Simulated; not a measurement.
# MoSSe/WS2 (heterobilayer): band gap by G0W0 on LDA

Wanted: the fundamental gap of MoSSe/WS2 (heterobilayer) with a many-body correction, and what it costs.

Method: LDA, then G0W0 on it, plane waves, PAW.

## (1) Starting point

The cell holds 6 atoms: 1 Mo, 3 S, 1 Se and 1 W. Its edges and angles: a = 3.219 Å, b = 3.219 Å, c = 46.000 Å, α = 90.0°, β = 90.0°, γ = 120.0°. It derives from Mo1S1Se1. Regions: layer 1 (MoSSe), 3 atoms (1 Mo, 1 S and 1 Se); layer 2 (WS2), 3 atoms (1 W and 2 S). Vacuum lies along c.

The start is a generated structure, not a measured one. Spin-orbit coupling is left out unless a step names it. The Coulomb interaction is cut off across the vacuum.

## (2) Relaxing the structure

Gaps follow bond lengths, so the structure is brought to rest first.

This step: DFT, LDA, plane waves, PAW; PAW set soft_1.

Contents of input.yaml:

```yaml
crystal:
  lattice:
    - [3.21875, 0.0, 0.0]
    - [-1.609375, 2.7875192684, 0.0]
    - [0.0, 0.0, 46.0]
  atoms:
    - { symbol: Mo, position: [0.3333333333, 0.6666666667, 0.4332608696] }
    - { symbol: S, position: [0.6666666667, 0.3333333333, 0.4684782609] }
    - { symbol: Se, position: [0.6666666667, 0.3333333333, 0.3980434783] }
    - { symbol: W, position: [0.0, 0.0, 0.5678260869] }
    - { symbol: S, position: [0.3333333333, 0.6666666667, 0.6019565217] }
    - { symbol: S, position: [0.3333333333, 0.6666666667, 0.5336956521] }
  periodic: [true, true, false]
kpoints:
  mp_grid: { grid: [9, 9, 1] }
hamiltonian:
  xc: lda
  pseudopotentials: { kind: paw, paw: { folder: soft_1 }, xc_functional: pbe }
scf:
  occupations: { method: fermi_dirac, width: 0.02 }
relax:
  f_tol: 0.01
  max_steps: 100
  cell: {}
```

On the command line:

```bash
$ dft run input.yaml --threads 2 --pin off --max-ram 92160MiB --backend cuda --events-out ev --progress --plain --runs-dir out --devices 1 --max-vram 13GiB
```

Numbers of over 12 decimals in the logs are rounded to 6 here.

The program printed:

```text
GPUs: using 1 of 1 available (devices: 1).
Engine: dft, x86_64-unknown-linux-gnu
Pseudopotentials: kind: paw
Pseudopotential: Mo, paw, valence charge 14, recommended cutoff 420 eV (normal), soft_1/Mo.paw
Pseudopotential: S, paw, valence charge 6, recommended cutoff 420 eV (normal), soft_1/S.paw
Pseudopotential: Se, paw, valence charge 16, recommended cutoff 420 eV (normal), soft_1/Se.paw
Pseudopotential: W, paw, valence charge 14, recommended cutoff 420 eV (normal), soft_1/W.paw
Functional definition: SPW92
  exchange = slater_x
  correlation = pw_c
device memory: the entry about to start is reckoned to put 3.2 GiB on a device that reports 45.4 GiB free (of which the cap on the GPU budget leaves the run 13.0 GiB)
GPU FFT provider: cuFFT
GPU libraries: cuBLAS 13.8.2, cuFFT 12.4.0, cuSOLVER 12.3.4
Crystal: 6 atoms, lattice volume = 412.727 Å³
Basis set: ecut = 420 eV, 8217 PW (Γ)
Bands: 38, of which v1, the nominal top of the filled ones, is band 31 counted from 1 (30 counted from 0)
Symmetry: 6 space group operations
Space group: P3m1 (ITA 156), of the structure as read, at distance tolerance 7.4e-5 Å
k-points: 12 of 81 (time reversal used)
Non-local potential: Mo, projectors of the file, l = 0: 3, l = 1: 2, l = 2: 2, l = 3: 1
Non-local potential: S, projectors of the file, l = 0: 2, l = 1: 2, l = 2: 1
Non-local potential: Se, projectors of the file, l = 0: 2, l = 1: 2, l = 2: 3, l = 3: 1
Non-local potential: W, projectors of the file, l = 0: 3, l = 1: 2, l = 2: 2, l = 3: 1
PAW form: soft (Blöchl's): semilocal exchange-correlation on the pseudo side does not see the compensation charge
PAW frozen core: Mo, regenerated for the run's functional, and the local potential with it (the file was generated under x = pbe(κ = 0.804, μ = 0.219515), c = pbe(β = 0.066725))
PAW frozen core: S, regenerated for the run's functional, and the local potential with it (the file was generated under x = pbe(κ = 0.804, μ = 0.219515), c = pbe(β = 0.066725))
PAW frozen core: Se, regenerated for the run's functional, and the local potential with it (the file was generated under x = pbe(κ = 0.804, μ = 0.219515), c = pbe(β = 0.066725))
PAW frozen core: W, regenerated for the run's functional, and the local potential with it (the file was generated under x = pbe(κ = 0.804, μ = 0.219515), c = pbe(β = 0.066725))
PAW one-centre angular grid: Mo, 590 points (default); XC on 64 Gauss nodes
PAW one-centre angular grid: S, 110 points (default); XC on 64 Gauss nodes
PAW one-centre angular grid: Se, 590 points (default); XC on 64 Gauss nodes
PAW one-centre angular grid: W, 590 points (default); XC on 64 Gauss nodes
Initial wavefunctions: pseudopotential atomic-orbital guess
GPU buffer pool allocated for 184320 grid points (all kernels)
GPU transforms: local potential and band sums: pruned to the plane-wave sphere, on 24×24×320
Functional: x = slater, c = lda
SCF iter   1: F=—  HF=-22972.131530 eV  |F-HF|=—  |Δ(HF+E_count)|=         —  Δρ=3.35e-2  dr2=6.69e0  ethr=3.10e-3  ⟨swp⟩=18.9  Hψ=3487  notcnv=0
preconditioner: auto → Resta (q_TF=auto, 1.989 Å⁻¹)  ε∞=2.6  [insulator: Δε(μ)=0.889 eV  Ē_g=8.551 eV  σ=0.020 eV  W_gap=1.00  n_scr=28 (ndim 8)  ℏωp=11.0 eV  f_vac=0.711  D(μ)=0.00/eV (n_scr^D=0)  ε∞_Penn≈2.6  vacuum switching on, ρ_ref=5.3e-3 e/Å³]
SCF iter   2: F=—  HF=-22971.249569 eV  |F-HF|=—  |Δ(HF+E_count)|=   8.82e-1  Δρ=2.25e-2  dr2=7.66e0  ethr=3.10e-3  ⟨swp⟩=4.9  Hψ=1335  notcnv=0  defer=25
preconditioner: auto → LDOS  [insulator: Δε(μ)=0.231 eV  Ē_g=7.800 eV  σ=0.020 eV  W_gap=0.83  n_scr=28 (ndim 8)  ℏωp=11.0 eV  f_vac=0.711  D(μ)=1.03/eV (n_scr^D=8)  ε∞_Penn≈3.0  β→1.0]
SCF iter   3: F=—  HF=-22970.591031 eV  |F-HF|=—  |Δ(HF+E_count)|=   6.59e-1  Δρ=8.98e-3  dr2=1.19e0  ethr=3.10e-3  ⟨swp⟩=5.4  Hψ=1140  notcnv=0  defer=22
SCF iter   4: F=—  HF=-22970.664976 eV  |F-HF|=—  |Δ(HF+E_count)|=   7.39e-2  Δρ=6.67e-3  dr2=3.22e0  ethr=1.92e-3  ⟨swp⟩=4.2  Hψ=874  notcnv=0  defer=21  recentre
SCF iter   5: F=—  HF=-22970.406148 eV  |F-HF|=—  |Δ(HF+E_count)|=   2.59e-1  Δρ=3.30e-3  dr2=4.34e-2  ethr=1.92e-3  ⟨swp⟩=3.8  Hψ=778  notcnv=0  defer=17
SCF iter   6: F=—  HF=-22970.406520 eV  |F-HF|=—  |Δ(HF+E_count)|=   3.72e-4  Δρ=1.08e-3  dr2=3.12e-2  ethr=7.00e-5  ⟨swp⟩=4.8  Hψ=1125  notcnv=0  defer=20
SCF iter   7: F=—  HF=-22970.405719 eV  |F-HF|=—  |Δ(HF+E_count)|=   8.01e-4  Δρ=7.80e-4  dr2=2.67e-2  ethr=5.04e-5  ⟨swp⟩=4.2  Hψ=808  notcnv=0  defer=20
SCF iter   8: F=—  HF=-22970.403329 eV  |F-HF|=—  |Δ(HF+E_count)|=   2.39e-3  Δρ=3.17e-4  dr2=1.55e-3  ethr=4.30e-5  ⟨swp⟩=3.2  Hψ=704  notcnv=0  defer=20
SCF iter   9: F=—  HF=-22970.403192 eV  |F-HF|=—  |Δ(HF+E_count)|=   1.36e-4  Δρ=2.09e-4  dr2=3.33e-4  ethr=2.50e-6  ⟨swp⟩=3.2  Hψ=810  notcnv=0  defer=20
SCF iter  10: F=—  HF=-22970.403058 eV  |F-HF|=—  |Δ(HF+E_count)|=   1.34e-4  Δρ=1.14e-4  dr2=7.93e-5  ethr=5.37e-7  ⟨swp⟩=3.1  Hψ=790  notcnv=0  defer=20
SCF iter  11: F=—  HF=-22970.403282 eV  |F-HF|=—  |Δ(HF+E_count)|=   2.25e-4  Δρ=4.16e-5  dr2=8.30e-6  ethr=1.28e-7  ⟨swp⟩=3.6  Hψ=955  notcnv=0  defer=20
SCF iter  12: F=—  HF=-22970.403285 eV  |F-HF|=—  |Δ(HF+E_count)|=   2.02e-6  Δρ=1.70e-5  dr2=1.95e-6  ethr=1.34e-8  ⟨swp⟩=3.2  Hψ=822  notcnv=0  defer=20
SCF iter  13: F=—  HF=-22970.403285 eV  |F-HF|=—  |Δ(HF+E_count)|=   5.43e-7  Δρ=8.15e-6  dr2=1.30e-6  ethr=3.15e-9  ⟨swp⟩=3.0  Hψ=759  notcnv=0  defer=20
SCF iter  14: F=—  HF=-22970.403285 eV  |F-HF|=—  |Δ(HF+E_count)|=   4.64e-8  Δρ=6.06e-6  dr2=4.25e-7  ethr=2.10e-9  ⟨swp⟩=2.8  Hψ=654  notcnv=0  defer=20
SCF iter  15: F=-22970.403285 eV  HF=-22970.403285 eV  |F-HF|=4.54e-8  |Δ(HF+E_count)|=  9.24e-10  Δρ=2.79e-6  dr2=7.22e-8  ethr=1.61e-10  ⟨swp⟩=5.9  Hψ=2388  notcnv=0
SCF 1 converged in 15 iterations: F = -22970.403285 eV  dr2 = 7.22e-8
  greatest PAW one-centre occupation: 1.000 electrons in one spin orbital (limit 2), on the Se atom at site 2 (counted from 0), in its partial waves of l = 2
relax step   1: F+E_penalty+E_count = -22970.40328504 eV  Δ(F+E_penalty+E_count) = +0.000e0 eV  max|allowed force component| = 2.353e0 eV/Å  Δτ_max = 0.0000 Å  P = -8.894 N/m  Ω = 412.727 Å³  fix = [c, alpha, beta]  reactions: c -0.000 N/m  (15 SCF iters, dr2 threshold 1.00e-7 eV, accepted)
[...]
relax step   2: F+E_penalty+E_count = -22970.59393592 eV  Δ(F+E_penalty+E_count) = -1.907e-1 eV  max|allowed force component| = 9.092e-1 eV/Å  Δτ_max = 0.1937 Å  P = +4.232 N/m  Ω = 388.409 Å³  energy of the carried Pulay correction = +1.763e-3 eV  fix = [c, alpha, beta]  reactions: c +0.000 N/m  (10 SCF iters, dr2 threshold 6.00e-7 eV, accepted)
[...]
relax step   3: F+E_penalty+E_count = -22970.63047142 eV  Δ(F+E_penalty+E_count) = -3.654e-2 eV  max|allowed force component| = 7.850e-2 eV/Å  Δτ_max = 0.0887 Å  P = -0.680 N/m  Ω = 398.292 Å³  energy of the carried Pulay correction = +1.034e-3 eV  fix = [c, alpha, beta]  reactions: c -0.000 N/m  (10 SCF iters, dr2 threshold 6.00e-7 eV, accepted)
[...]
relax step   4: F+E_penalty+E_count = -22970.63230620 eV  Δ(F+E_penalty+E_count) = -1.835e-3 eV  max|allowed force component| = 6.703e-2 eV/Å  Δτ_max = 0.0522 Å  P = -0.239 N/m  Ω = 396.916 Å³  energy of the carried Pulay correction = +1.134e-3 eV  fix = [c, alpha, beta]  reactions: c -0.000 N/m  (10 SCF iters, dr2 threshold 3.85e-7 eV, accepted)
[...]
relax step   5: F+E_penalty+E_count = -22970.63269412 eV  Δ(F+E_penalty+E_count) = -3.879e-4 eV  max|allowed force component| = 2.098e-2 eV/Å  Δτ_max = 0.0138 Å  P = +0.054 N/m  Ω = 396.538 Å³  energy of the carried Pulay correction = +1.162e-3 eV  fix = [c, alpha, beta]  reactions: c +0.000 N/m  (8 SCF iters, dr2 threshold 2.81e-7 eV, accepted)
[...]
relax step   6: F+E_penalty+E_count = -22970.63272387 eV  Δ(F+E_penalty+E_count) = -2.975e-5 eV  max|allowed force component| = 3.436e-3 eV/Å  Δτ_max = 0.0049 Å  P = +0.010 N/m  Ω = 396.542 Å³  energy of the carried Pulay correction = +1.161e-3 eV  fix = [c, alpha, beta]  reactions: c +0.000 N/m  (8 SCF iters, dr2 threshold 2.75e-8 eV, accepted)
[...]
relax step   7: F+E_penalty+E_count = -22970.63163210 eV  Δ(F+E_penalty+E_count) = +1.092e-3 eV  max|allowed force component| = 3.463e-3 eV/Å  Δτ_max = 0.0000 Å  P = +0.005 N/m  Ω = 396.542 Å³  fix = [c, alpha, beta]  reactions: c +0.000 N/m  stress off target by 4.52e-3 N/m on what of the cell is left free  SCF on the basis re-selected at this cell (its energy is not comparable with the rows above)  (8 SCF iters)
basis re-selected at this cell: Δ(F+E_penalty+E_count) = +1.092e-3 eV, ΔP = -0.005 N/m vs the last step (what re-selecting the basis moved, of the pressure what is left beyond the Pulay correction that the steps carried, after the strain that the cell walked since its last selection, with what the two solves' SCF thresholds leave and, on support functions, any second-order correction that the steps lacked; it is no m [...]
SCF converged after 8 iterations
Free energy (F): -22970.631632 eV
Harris-Foulkes:  -22970.631632 eV  (|F-HF|=5.09e-11)
Internal energy: -22970.631632 eV  (E = F + TS)
E sigma→0 (E₀):  -22970.631632 eV
Fermi energy:    -4.623916 eV
--- Per-component energies (eV) ---
  E_band       = -1726.638202
  E_kinetic    = 1281.253823
  E_local      = -311608.803846  (includes V_loc(G=0)·N_el)
  E_nonlocal   = -109.343800
  E_hartree    = 155030.068135
  E_xc         = -793.557930
  E_vxc        = -794.325393  (∫ρ·V_xc dr)
  E_paw        = -15200.969559  (= ΣΔE_a)
  E_vpaw       = -555.554769  (= ΣTr[D̂ρ^β])
  E_aug_tail   = -0.000171  (compensation charges beyond the density's cutoff)
  E_ewald      = 148427.288698
  E_core_change = 3.433018  (= ΣΔE_core)
  E_smearing   = -0.000000  (= −TS)
  E_closure    = 0.000000  (closes the sum)
  Σ components = -22970.631632   (vs F -22970.631632, Δ=0.00e0)
--- Forces (eV/Å), atoms counted from 1 ---
  atom   1  Mo     0.00000000     0.00000000     0.00355574
  atom   2  S      0.00000000    -0.00000000    -0.00065598
  atom   3  Se     0.00000000    -0.00000000    -0.00305710
  atom   4  W      0.00000000     0.00000000     0.00026570
  atom   5  S      0.00000000    -0.00000000     0.00133667
  atom   6  S      0.00000000     0.00000000    -0.00088760
  max |Σ_I F_I| component: 5.57e-4 eV/Å
--- 2D stress c σ (N/m, compression-positive) ---
        0.004516       0.000000      -0.000000
       -0.000000       0.004516       0.000000
       -0.000000       0.000000       0.000000
  P = ½ c Tr σ = 0.0045 N/m
--- Band table (eV; the first three rows and the last of 12) ---
  k-point 0: bands = [... 27 lower, -6.9649, -6.9649, -6.1170, -5.0728, -2.8373, -2.8373, -2.6203, -2.6203, ... 3 higher]
  k-point 1: bands = [... 27 lower, -7.0063, -6.8613, -6.1217, -5.3795, -3.1881, -3.0326, -2.8128, -2.7959, ... 3 higher]
  k-point 2: bands = [... 27 lower, -7.2958, -7.0092, -6.4790, -6.2098, -3.9099, -3.2519, -3.2480, -2.8950, ... 3 higher]
  k-point 11: bands = [... 27 lower, -8.1276, -7.8546, -5.8766, -5.5952, -4.0174, -3.7531, -3.1435, -2.5396, ... 3 higher]
--- Relaxed structure (6 steps of the walk, 6 accepted, 1 SCFs on fresh bases) ---
  F+E_penalty+E_count = -22970.63163210 eV   max|allowed force component| = 3.463e-3 eV/Å   (the final SCF, on the basis selected at the relaxed cell)
  cell:  # Å, volume = 396.5418 Å³
    - [3.155007, 0, 0]
    - [-1.577503, 2.732316, 0]
    - [0, 0, 46.0]
  atoms:
    - { symbol: Mo, position: [0.333333, 0.666667, 0.436189] }
    - { symbol: S, position: [0.666667, 0.333333, 0.469453] }
    - { symbol: Se, position: [0.666667, 0.333333, 0.399245] }
    - { symbol: W, position: [-1.9021724159598778e-17, -2.0567715524022355e-17, 0.566130] }
    - { symbol: S, position: [0.333333, 0.666667, 0.599826] }
    - { symbol: S, position: [0.333333, 0.666667, 0.532419] }
```

Elapsed: 29 s, on 1 × NVIDIA H100 80GB HBM3 (shared by 6 runs) with 2 threads of AMD EPYC 7R13 (Zen 3), shared host; peak memory 1.1 GiB; 46 s of CPU time.

Step by step:

```tsv
step	energy less that of the first step (eV)	largest force component (eV/Å)	volume (Å³)
1	0.0000	2.3531	412.73
2	-0.1907	0.9092	388.41
3	-0.2272	0.0785	398.29
4	-0.2290	0.0670	396.92
5	-0.2294	0.0210	396.54
6	-0.2294	0.0034	396.54
7*	-0.2283	0.0035	396.54
```

Relaxation steps marked * repeat the geometry before them on a plane-wave basis chosen anew for their cell, so energy and pressure can jump there.

The run keeps the 6 symmetry operations that it works with, so distortions that break them were not tested.

```tsv
cell as run	before	after	change
a (Å)	3.219	3.155	-2.0 %
b (Å)	3.219	3.155	-2.0 %
```

The atoms that moved most (Å, along periodic axes as changes of fractional coordinates times the final cell, across vacuum about the mean position):

```tsv
atom	dx	dy	dz	length
Mo1	0.000	0.000	0.135	0.135
S5	0.000	0.000	-0.098	0.098
W4	0.000	0.000	-0.078	0.078
S6	0.000	0.000	-0.059	0.059
Se3	0.000	0.000	0.055	0.055
S2	0.000	0.000	0.045	0.045
```

The relaxed structure:

```xyz
6
Lattice="3.1550 0.0000 0.0000 -1.5775 2.7323 0.0000 0.0000 0.0000 46.0000" Properties=species:S:1:pos:R:3
Mo    0.0000    1.8215   20.0647
S     1.5775    0.9108   21.5949
Se    1.5775    0.9108   18.3653
W     0.0000    0.0000   26.0420
S     0.0000    1.8215   27.5920
S     0.0000    1.8215   24.4913
```

## (3) Bands along the symmetry lines

The cheap functional maps the bands first; the places of the edges decide which points the dearer methods must see.

The cell differs from the one that the last finished run ended in (c 46.000 → 41.700 Å).

Contents of input.yaml:

```yaml
crystal:
  lattice:
    - [3.1550065893, 0.0, 0.0]
    - [-1.5775032947, 2.7323158554, 0.0]
    - [0.0, 0.0, 41.7]
  atoms:
    - { symbol: Mo, position: [0.3333333333, 0.6666666667, 0.4301214285] }
    - { symbol: S, position: [0.6666666667, 0.3333333333, 0.4668163373] }
    - { symbol: Se, position: [0.6666666667, 0.3333333333, 0.3893680195] }
    - { symbol: W, position: [0.0, 0.0, 0.5734614976] }
    - { symbol: S, position: [0.3333333333, 0.6666666667, 0.6106319805] }
    - { symbol: S, position: [0.3333333333, 0.6666666667, 0.5362741724] }
  periodic: [true, true, false]
kpoints:
  mp_grid: { grid: [9, 9, 1] }
  band_path:
    path:
      - [0, 0, 0]
      - [0.5, 0, 0]
      - [0.3333333333333, 0.3333333333333, 0]
      - [0, 0, 0]
    npoints: 10
hamiltonian:
  xc: lda
  pseudopotentials: { kind: paw, paw: { folder: soft_1 }, xc_functional: pbe }
scf:
  occupations: { method: fermi_dirac, width: 0.02 }
  n_extra_bands: 6
output:
  eigenvalues: true
  forces: true
  stress: true
  write_density: true
  write_potential: true
  elf: true
  volumetric_format: npy
```

The program printed:

```text
[...]
GPUs: using 1 of 1 available (devices: 1).
[...]
GPU FFT provider: cuFFT
GPU libraries: cuBLAS 13.8.2, cuFFT 12.4.0, cuSOLVER 12.3.4
Crystal: 6 atoms, lattice volume = 359.474 Å³
Basis set: ecut = 420 eV, 6919 PW (Γ)
Bands: 37, of which v1, the nominal top of the filled ones, is band 31 counted from 1 (30 counted from 0)
Symmetry: 6 space group operations
[...]
k-points: 12 of 81 (time reversal used)
[...]
GPU buffer pool allocated for 165888 grid points (all kernels)
[...]
SCF iter   1: F=—  HF=-22972.307414 eV  |F-HF|=—  |Δ(HF+E_count)|=         —  Δρ=3.47e-2  dr2=6.03e0  ethr=3.10e-3  ⟨swp⟩=17.9  Hψ=3509  notcnv=0
[...]
SCF iter  13: F=-22970.631599 eV  HF=-22970.631599 eV  |F-HF|=5.91e-8  |Δ(HF+E_count)|=   2.37e-7  Δρ=3.57e-6  dr2=1.00e-7  ethr=1.61e-10  ⟨swp⟩=30.2  Hψ=5959  notcnv=0
SCF 1 converged in 13 iterations: F = -22970.631599 eV  dr2 = 1.00e-7
[...]
NSCF: frozen V_eff on 31 k-points
WARN: The output density's exchange-correlation potential varies sharply where the density is thin. Do not read a vacuum level from v_tot or v_xc, or from such a field of the output density. On a cell that repeats whose density bears no net charge and no dipole along the vacuum's axis use v_es (v_loc + v_h of the components); under efield.dipole_correction with no amplitude use v_es + v_field, which holds any externa [...]
SCF converged after 13 iterations
Free energy (F): -22970.631599 eV
[...]
Internal energy: -22970.631599 eV  (E = F + TS)
E sigma→0 (E₀):  -22970.631599 eV
Fermi energy:    -4.624145 eV
[...]
--- Forces (eV/Å), atoms counted from 1 ---
  atom   1  Mo     0.00000000    -0.00000000     0.00342711
  atom   2  S     -0.00000000     0.00000000    -0.00107445
  atom   3  Se     0.00000000     0.00000000    -0.00258035
  atom   4  W      0.00000000    -0.00000000     0.00028433
  atom   5  S      0.00000000     0.00000000     0.00110618
  atom   6  S      0.00000000     0.00000000    -0.00100594
  max |Σ_I F_I| component: 1.57e-4 eV/Å
--- 2D stress c σ (N/m, compression-positive) ---
        0.003842       0.000000       0.000000
        0.000000       0.003842       0.000000
        0.000000       0.000000       0.000000
  P = ½ c Tr σ = 0.0038 N/m
--- Band table (eV; the first three rows and the last of 12) ---
  k-point 0: bands = [... 27 lower, -6.9652, -6.9652, -6.1172, -5.0730, -2.8376, -2.8376, -2.6204, -2.6204, ... 2 higher]
  k-point 1: bands = [... 27 lower, -7.0065, -6.8615, -6.1220, -5.3797, -3.1884, -3.0328, -2.8130, -2.7961, ... 2 higher]
  k-point 2: bands = [... 27 lower, -7.2961, -7.0095, -6.4792, -6.2099, -3.9102, -3.2521, -3.2483, -2.8952, ... 2 higher]
  k-point 11: bands = [... 27 lower, -8.1278, -7.8548, -5.8769, -5.5954, -4.0177, -3.7533, -3.1438, -2.5398, ... 2 higher]
```

Run time: 7.7 s. Hardware: 1 × NVIDIA H100 80GB HBM3 (shared by 6 runs) with 2 threads; peak memory 1.1 GiB.

The column dr2 measures how far the density is from self-consistency, as an energy; F and HF (Harris–Foulkes) agree once it is small.

This step gave:

- filled bands: 31
- gap: 0.8764 eV
- valence top at: Γ
- conduction bottom at: k = (0.167, 0.167, 0.000)
- least direct gap: 1.578 eV
- cell height: 41.7 Å
- thickness between outer atoms: 9.227 Å
- ionisation potential (top face): 5.463 eV
- electron affinity (top face): 4.587 eV

The gap is indirect, with the least direct gap 0.70 eV higher.

The electronic bands at the labelled points (eV, zero at the top of the highest nominally filled band):

```tsv
point	band 28	band 29	band 30	band 31	band 32	band 33	band 34	band 35
Γ	-1.89	-1.89	-1.04	0.00	2.24	2.24	2.45	2.45
halfway	-2.12	-2.02	-1.56	-1.34	1.13	1.73	1.86	2.13
M	-1.75	-1.52	-1.38	-1.35	1.60	1.92	2.40	2.88
halfway	-2.81	-2.55	-1.05	-0.93	1.45	2.07	2.24	2.55
K	-3.05	-2.78	-0.80	-0.52	1.06	1.32	1.93	2.53
halfway	-1.97	-1.78	-1.41	-1.39	0.88	1.56	1.70	1.99
Γ	-1.89	-1.89	-1.04	0.00	2.24	2.24	2.45	2.45
```

Valence density in the ca plane at fractional y = 0.667, with atoms of Mo and S within 0.2 Å of it. It is the smooth field of the valence electrons, not physical close to the nuclei.

Ten steps, logarithmic in the rise over the least value, from '0' (0.0 e/Å³) to '9' (6.9 e/Å³), each cell a mean:
```
00000000000012444433334444321112233455433321
00000000000013444433334444321112233455433221
00000000000012344444544443311123444444444432
00000000000001233457875432211245565433456554
00000000000001123479997432111356555433455565
00000000000001123479997432111356455433455465
00000000000001233458886432111245665433456654
00000000000012344445554443211124444444444443
```
Columns run along c (16.0 Å, from fractional 0.26 to 0.64 of the cell), rows up along a (3.2 Å). Atoms in or near the plane, at fractional coordinates: Mo at (0.43, 0.33), S at (0.61, 0.33), S at (0.54, 0.33).

Electrostatic potential energy in the ca plane at fractional y = 0.667, with atoms of Mo and S within 0.2 Å of it. With pseudopotentials it is smooth inside the atoms' cores, unlike the true potential.

Ten even steps from '0' (-52 eV) to '9' (0 eV), each cell a mean:
```
99999999999999766888888877899999998755689999
99999999999999766888888877899999998755689999
99999999999999877887668888999998888777788889
99999999999999998851015899999985236888863248
99999999999999999720001799999961103788830115
99999999999999999720001799999961202789820215
99999999999999999841004899999984125888862137
99999999999999888876567888999998778877787789
```
Columns run along c (16.0 Å, from fractional 0.26 to 0.64 of the cell; values clipped at the 3rd and 97th percentile), rows up along a (3.2 Å). Atoms in or near the plane, at fractional coordinates: Mo at (0.43, 0.33), S at (0.61, 0.33), S at (0.54, 0.33).

(Part 1 of 2 ends here.)

[Paths, hosts, dates, memory and timing lines, banners, echoed tables and standing remarks are left out of the program output.]

[Logs are printed without paths, hosts, clocks, repeated set-up lines and the standing remarks that a program may print on its own settings, such as how far it seeks lower states.]

[Runs of the session that timed out or met a known fault of the program may be left out.]

[Cells called generated may have been cut or substituted from an entry of the Crystallography Open Database or the Materials Project.]

[Hosts, paths, dates, database ids (printed as entryN), source tags and the programs' standing remarks are cut or masked in the printed files.]
